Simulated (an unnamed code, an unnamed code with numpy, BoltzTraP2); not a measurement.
# LiTlI2 (invented, CuAu-ordered zincblende type): hole mobility, acoustic against temperature, fitted and tested on a withheld row

System: LiTlI2 (invented, CuAu-ordered zincblende type), 1 Li, 1 Tl and 2 I in the cell, space group P-4m2. Cell as run: a = 4.575, b = 4.575, c = 7.583 Å, angles 90.0, 90.0, 90.0°, 4 atoms. From the study “What limits the mobility in LiTlI2 (invented, CuAu-ordered zincblende type)”.

Method: DFT LDA, scalar-relativistic, plane waves, PAW (unnamed code). Settings shared by all rows: cutoff 420 eV. The relaxation-time mobilities include in-scattering, computed again from the inputs after a first pass without it. The continuum model cannot tell whether a carrier traps itself on a few atoms, as holes do in many halides and oxides. Two models stand side by side: the polaron model dresses the carrier and counts polar modes alone, while the relaxation-time model keeps the bare mass and adds acoustic and impurity scattering, so their mobilities need not agree. Hellwarth's formula also reads low where kT is well under the phonon energy, by about 3kT/2ħω. These are closed-form models on parabolic, isotropic bands, good for trends.

Models at n = N_ionised = 1e16 cm^-3; no intervalley or optical deformation scattering.

The table, with one value held back:

```csv
temperature (K),"hole mobility, acoustic (cm²/Vs)"
100,19600
150,10700
200,6930
300,3770
400,2450
500,?
700,1060
```

Fit the rows given and predict the hole mobility, acoustic at temperature = 500 K.

**Law.** Phonon-limited mobilities often follow a power of the temperature over a limited range, a straight line of ln μ against ln T. Only rows from 200 K up are used. In symbols, ln μ = c0 + c1 ln T, with hole mobility, acoustic in cm²/Vs.

**Fit.** Least squares on 4 rows: the means are 5.88617 for ln T and 7.96205 for ln μ; the sums about the means are Sxx = 0.832076 and Sxy = -1.24695. So c1 = Sxy/Sxx = -1.4986 and c0 = 7.96205 − c1 × 5.88617 = 16.783.

```csv
temperature (K),ln T,ln μ,computed,fit,computed − fit
200,5.2983,8.8436,6930,6925.5,4.5
300,5.7038,8.2348,3770,3771.7,-1.7
400,5.9915,7.8038,2450,2450.7,-0.7
700,6.5511,6.9660,1060,1059.5,0.5
```

The exponent is c1 = -1.5, so μ goes as T^-1.5 over this range. This recovers the T^(−3/2) law that the deformation-potential formula has built in.

**Prediction.** At temperature = 500 K, ln T = 6.2146, the fit gives ln μ = 7.4698, so the law predicts 1754.3 cm²/Vs. The computed value is 1750 cm²/Vs, 4.3 below the prediction (0.2 % of it). The row lies between fitted rows, so this is an interpolation.

Measured cost of this study's runs, whether or not they are used above (LDA, LiTlI2, 4 atoms), all on 2 threads of Arm Neoverse V2, shared host:

| program | run | k-mesh | cutoff | dense mesh | runs | wall time |
| --- | --- | --- | --- | --- | --- | --- |
| unnamed code | SCF | 4×4×4 | 420 eV | – | 1 | 3.3 s |
| unnamed code | cell relaxation | 4×4×4 | 420 eV | – | 1 | 18 s |
| unnamed code | cell relaxation | 6×6×4 | 420 eV | – | 2 | 20 to 56 s each |
| unnamed code | SCF, dense-mesh levels and bands, from a saved state | 6×6×4 | 420 eV | 12×12×8 | 1 | 48 s |
| unnamed code | SCF and states at listed k-points, from a saved state | 6×6×4 | 420 eV | – | 1 | 70 s |
| BoltzTraP2 | BoltzTraP2 interpolation and integration | – | – | 12×12×8 | 1 | 4.4 s |
| unnamed code | relaxation of atoms and states at listed k-points | 6×6×4 | 420 eV | – | 6 | 23 to 53 s each |
| unnamed code | DFPT phonons | 6×6×4 | 420 eV | – | 1 | 3.9 min |

[Launcher and loader lines and one remark on files are left out of these logs.]

[Logs are printed without paths, hosts, clocks, repeated set-up lines and the standing remarks that a program may print on its own settings, such as how far it seeks lower states.]

[Hosts, paths, dates, database ids (printed as entryN), source tags and the programs' standing remarks are cut or masked in the printed files.]
